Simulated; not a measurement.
# What other settings do to the phonons of SnSeS monolayer, Janus

Aim: a phonon run on SnSeS monolayer, Janus at the usual settings, then tests of other inputs against it.

Program: an electronic-structure code. Level of theory: DFT PBEsol, scalar-relativistic, plane waves, PAW; PAW set soft_1. Results are calculated unless marked as measured.

This is a report of a sequence of runs, with most program output left out.

## Step 1: Set-up

The cell holds 3 atoms: 1 Sn, 1 S and 1 Se. Cell: a = 3.724 Å, b = 3.724 Å, c = 30.000 Å, α = 90.0°, β = 90.0°, γ = 120.0°. It derives from SnSeS. Vacuum lies along c.

## Step 2: Linear response at the zone centre

The cell comes from relaxations at this level that are not shown. The zone centre comes first: it holds the modes that light can see, as far as symmetry allows. The response to a homogeneous field gives the Born charges and the dielectric tensor, and its change with displacement the Raman tensors.

input.yaml

```yaml
crystal:
  lattice:
    - [3.7243136436, 0.0, 0.0]
    - [-1.8621568218, 3.225350227, 0.0]
    - [0.0, 0.0, 30.0]
  atoms:
    - { symbol: Sn, position: [0.0, 0.0, 0.3339270161] }
    - { symbol: S, position: [0.3333333333, 0.6666666667, 0.3823748617] }
    - { symbol: Se, position: [0.6666666667, 0.3333333333, 0.280364789] }
  periodic: [true, true, false]
kpoints:
  mp_grid: { grid: [12, 12, 1] }
hamiltonian:
  xc: pbesol
  pseudopotentials: { kind: paw, paw: { folder: soft_1 }, xc_functional: pbe }
scf:
  occupations: { method: fixed }
output:
  eigenvalues: true
phonons:
  method: dfpt
  dielectric: true
  raman: true
```

Command:

```sh
> dft run input.yaml --threads 8 --pin off --max-ram 16384MiB --backend cpu --events-out ev --progress --plain --runs-dir out
```

It took 7.8 min on 8 threads of Arm Neoverse V2, shared host; peak memory 4 GiB; 59 min of CPU time.

Numbers from this step:

* gap on the k-mesh: 0.9092 eV
* sum-rule residual before enforcement: 2.34e-4 eV/Å²
* miss of the charge sum rule: 0.003370 e
* estimated error of the dielectric tensor: 0.01045
* estimated error of the Born charges: 0.02187 e
* point group: 3m
* area per atom: 4.004 Å²
* highest optical mode at the zone centre (no LO-TO term): 325.0 cm⁻¹
* lowest optical zone-centre mode: 133.7 cm⁻¹
* largest Born charge (third of the trace): 3.354 e

Without the LO-TO term. Patterns of degenerate modes are one choice out of their space. The modes at Γ (shares of kinetic energy by element, %):

```
mode  frequency (cm⁻¹)  symmetry  Sn %  S %  Se %
   1               0.0  acoustic    52   14    34
   2               0.0  acoustic    52   14    34
   3               0.0  acoustic    52   14    34
   4             133.7         E    22   13    65
   5             133.7         E    22   13    65
   6             187.7         E    27   73     1
   7             187.7         E    27   73     1
   8             221.8        A1    18   18    63
   9             325.0        A1    30   68     2
```

Displacements in mode 5 (133.7 cm⁻¹), the largest set to 1:
```
Sn1 -0.06 -0.47  0.00
S2  -0.10 -0.72  0.00
Se3  0.14  1.00  0.00
```

Displacements in mode 9 (325.0 cm⁻¹), the largest set to 1:
```
Sn1  0.00  0.00 -0.35
S2   0.00  0.00  1.00
Se3  0.00  0.00  0.11
```

Before it was imposed, the acoustic sum rule was missed by 2.3e-4 eV/Å² and the charge sum rule by 0.0034 e. Small misses are needed for a sound result but don't prove that mesh and cutoff are converged. The lowest optical mode is real, 134 cm⁻¹.

## Step 3: Response at finite wavevector

Stability and thermal properties need the whole zone. Linear response on a 6×6×1 q mesh gives force constants as far as a supercell of that size would, and the tensors from the zone-centre run are typed in so that the long-range dipole term is interpolated apart.

input.yaml, the sections that differ from step 2:

```yaml
phonons:
  method: dfpt
  qmesh: [6, 6, 1]
  temperatures: { t_max: 1000, t_step: 50 }
  qpath:
    path:
      - [0.0, 0.0, 0.0]
      - [0.5, 0.0, 0.0]
      - [0.33333333, 0.33333333, 0.0]
      - [0.0, 0.0, 0.0]
    npoints: 10
  isolated: true
  non_analytic_term:
    high_frequency_dielectric_tensor: [[2.7841, 0.0, 0.0], [0.0, 2.7841, 0.0], [0.0, 0.0, 1.1676]]
    born_effective_charges:
      - { species: Sn, tensor: [[4.8733, 0.0, 0.0], [0.0, 4.8733, 0.0], [0.0, 0.0, 0.3146]] }
      - { species: S, tensor: [[-2.4027, 0.0, 0.0], [0.0, -2.4027, 0.0], [0.0, 0.0, -0.1738]] }
      - { species: Se, tensor: [[-2.4706, 0.0, 0.0], [0.0, -2.4706, 0.0], [0.0, 0.0, -0.1409]] }
    source: "zone-centre run at this cell"
# crystal, kpoints, hamiltonian, scf, output: as in step 2
```

It took 11 min on 8 threads; peak memory 3 GiB; 84 min of CPU time.

This step gave:

| Property | Result |
| --- | --- |
| sum-rule residual before enforcement | 2.86e-5 eV/Å² |
| lowest frequency on the path | -2.560 cm⁻¹ |
| highest frequency on the path or at a solved wavevector | 325 cm⁻¹ |
| lowest mode on the q mesh (acoustic modes at Γ apart) | 18.85 cm⁻¹ |

Frequencies (cm⁻¹) solved at each irreducible wavevector; negative means imaginary. Frequencies by wavevector, by row:

```
q in reciprocal lattice units  star  mode 1  mode 2  mode 3  mode 4  mode 5  mode 6  mode 7  mode 8  mode 9
                        0 0 0     1       0       0       0   133.7   133.7   187.7   187.7   221.8     325
                   0 0.1667 0     6    18.9    44.2    75.1     134   166.1   191.3   212.5   251.1   302.9
                   0 0.3333 0     6    47.9    69.9   124.2   131.8   178.1   197.7   204.1   254.5   286.1
                     0 -0.5 0     3      63    77.5     131   137.1   171.3   200.7   206.5   257.8     281
              0.1667 0.1667 0     6    39.1    79.6   106.2   143.6   175.9     193   213.1   250.2   286.8
              0.1667 0.3333 0    12    58.9    98.3   127.9   147.4   171.2   193.5   220.9   252.2   276.9
              0.3333 0.3333 0     2    62.6   113.7   132.5   158.4     166   185.5   237.8   246.1   271.2
```

Symmetry leaves 7 wavevectors to solve. The lowest mode among them, the acoustic zeros apart, lies at q = (0, 0.167, 0) and is real, 18.9 cm⁻¹.

## Step 4: Test: Anderson mixing at beta 1.5

The change under test: Anderson mixing at beta 1.5. Strong mixing can keep the SCF from settling. Against the base run the input also has no typed dielectric and Born tensors, no q mesh and a cap on SCF iterations.

This step: DFT PBEsol, scalar-relativistic, plane waves, PAW.

input.yaml, the sections that differ from step 3:

```yaml
scf:
  occupations: { method: fixed }
  max_iter: 100
  mixing: { algorithm: anderson, beta: 1.5, ndim: 1, preconditioner: none }
phonons:
  method: dfpt
# crystal, kpoints, hamiltonian, output: as in step 3
```

Run time: 0.02 s. Hardware: 8 threads; peak memory 0.033 GiB.

The program refused the input before any cycle.

The program's message: “Error: invalid value for `scf.mixing.beta`: must be finite and in (0, 1]; got 1.5”

The fault put into the input: mixing far too strong.

## Step 5: Test: symmetry off

The change under test: symmetry off. The result should not change, only the cost. Against the base run the input also has no typed dielectric and Born tensors and no q mesh.

This step: DFT PBEsol, scalar-relativistic, plane waves, PAW; PAW set soft_1.

input.yaml: that of step 4 with these lines changed.

```diff
@@ -9,2 +9,3 @@
     - { symbol: Se, position: [0.6666666667, 0.3333333333, 0.280364789] }
+  symmetry: { detect: false }
   periodic: [true, true, false]
@@ -17,4 +18,2 @@
   occupations: { method: fixed }
-  max_iter: 100
-  mixing: { algorithm: anderson, beta: 1.5, ndim: 1, preconditioner: none }
 output:
```

The job ended after 2 min (8 threads; peak memory 2.3 GiB; 14 min of CPU time).

This step gave:

```yaml
sum_rule_residual_before_enforcement: 2.93e-5 eV/Å²
```

Without the LO-TO term. Patterns of degenerate modes are one choice out of their space. Modes at Γ, with each element's share of the kinetic energy:

(Unchanged from step 2.)

With symmetry off the modes at Γ move by less than 0.1 cm⁻¹.

## Step 6: Test: a typed displacement of 0.03 Å

The change under test: a typed displacement of 0.03 Å. A short step drowns in force noise and a long one picks up anharmonic terms. Against the base run the input also has finite displacements, to which this key belongs, in place of linear response, in a 2×2×1 supercell and no typed dielectric and Born tensors.

input.yaml, the sections that differ from step 5:

```yaml
crystal:
  lattice:
    - [3.7243136436, 0.0, 0.0]
    - [-1.8621568218, 3.225350227, 0.0]
    - [0.0, 0.0, 30.0]
  atoms:
    - { symbol: Sn, position: [0.0, 0.0, 0.3339270161] }
    - { symbol: S, position: [0.3333333333, 0.6666666667, 0.3823748617] }
    - { symbol: Se, position: [0.6666666667, 0.3333333333, 0.280364789] }
  periodic: [true, true, false]
phonons:
  method: fd
  supercell: [2, 2, 1]
  temperatures: { t_max: 1000, t_step: 50 }
  qpath:
    path:
      - [0.0, 0.0, 0.0]
      - [0.5, 0.0, 0.0]
      - [0.33333333, 0.33333333, 0.0]
      - [0.0, 0.0, 0.0]
    npoints: 10
  amplitude: 0.03
# kpoints, hamiltonian, scf, output: as in step 5
```

The job ended after 2.2 min (8 threads; peak memory 4.8 GiB).

This step gave:

| Property | Result |
| --- | --- |
| atoms in the supercell | 12 |
| sum-rule residual before enforcement | 0.001772 eV/Å² |
| lowest frequency on the path | -20.14 cm⁻¹ |
| highest frequency on the path or at a solved wavevector | 325.2 cm⁻¹ |
| highest optical mode at the zone centre (no LO-TO term) | 325.2 cm⁻¹ |
| lowest optical zone-centre mode | 133.9 cm⁻¹ |

Without the LO-TO term. Patterns of degenerate modes are one choice out of their space. Modes at Γ, with each element's share of the kinetic energy:

| mode | frequency (cm⁻¹) | symmetry | Sn % | S % | Se % |
| --- | --- | --- | --- | --- | --- |
| 1 | 0.0 | acoustic | 52 | 14 | 34 |
| 2 | 0.0 | acoustic | 52 | 14 | 34 |
| 3 | 0.0 | acoustic | 52 | 14 | 34 |
| 4 | 133.9 | E | 22 | 14 | 65 |
| 5 | 133.9 | E | 22 | 14 | 65 |
| 6 | 188.0 | E | 27 | 73 | 1 |
| 7 | 188.0 | E | 27 | 73 | 1 |
| 8 | 221.9 | A1 | 18 | 18 | 63 |
| 9 | 325.2 | A1 | 30 | 68 | 2 |

With finite displacements and a typed displacement of 0.03 Å in place of linear response, the modes at Γ move by up to 0.4 cm⁻¹.

## Step 7: Results

* highest optical mode at the zone centre (no LO-TO term), base: 325 cm⁻¹
* lowest optical zone-centre mode, base: 134 cm⁻¹
* highest optical mode at the zone centre (no LO-TO term), symmetry off: 325 cm⁻¹
* lowest optical zone-centre mode, symmetry off: 134 cm⁻¹
* highest optical mode at the zone centre (no LO-TO term), a typed displacement of 0.03 Å: 325 cm⁻¹
* lowest optical zone-centre mode, a typed displacement of 0.03 Å: 134 cm⁻¹

In words: With Anderson mixing at beta 1.5 the run was refused at the start: mixing far too strong. With symmetry off the modes at Γ move by less than 0.1 cm⁻¹. With finite displacements and a typed displacement of 0.03 Å in place of linear response, the modes at Γ move by up to 0.4 cm⁻¹. In a sheet or slab the interpolated bending branch near Γ is rough, since the rotational sum rule isn't imposed. Dielectric tensors refer to the cell with its vacuum. The program warns that the interpolation holds no quadrupole term, so branches close to Γ can be off in this crystal. Spin-orbit coupling is left out, which can matter for the heavy elements here. The PAW files were made for PBE and serve the other functionals too. The starting cell was built on a prototype and not taken from a measurement. These are harmonic frequencies at zero temperature: anharmonic shifts, linewidths and thermal expansion are left out.

[Logs are printed without paths, hosts, clocks, repeated set-up lines and the standing remarks that a program may print on its own settings, such as how far it seeks lower states.]

[Hosts, paths, dates, database ids (printed as entryN), source tags and the programs' standing remarks are cut or masked in the printed files.]
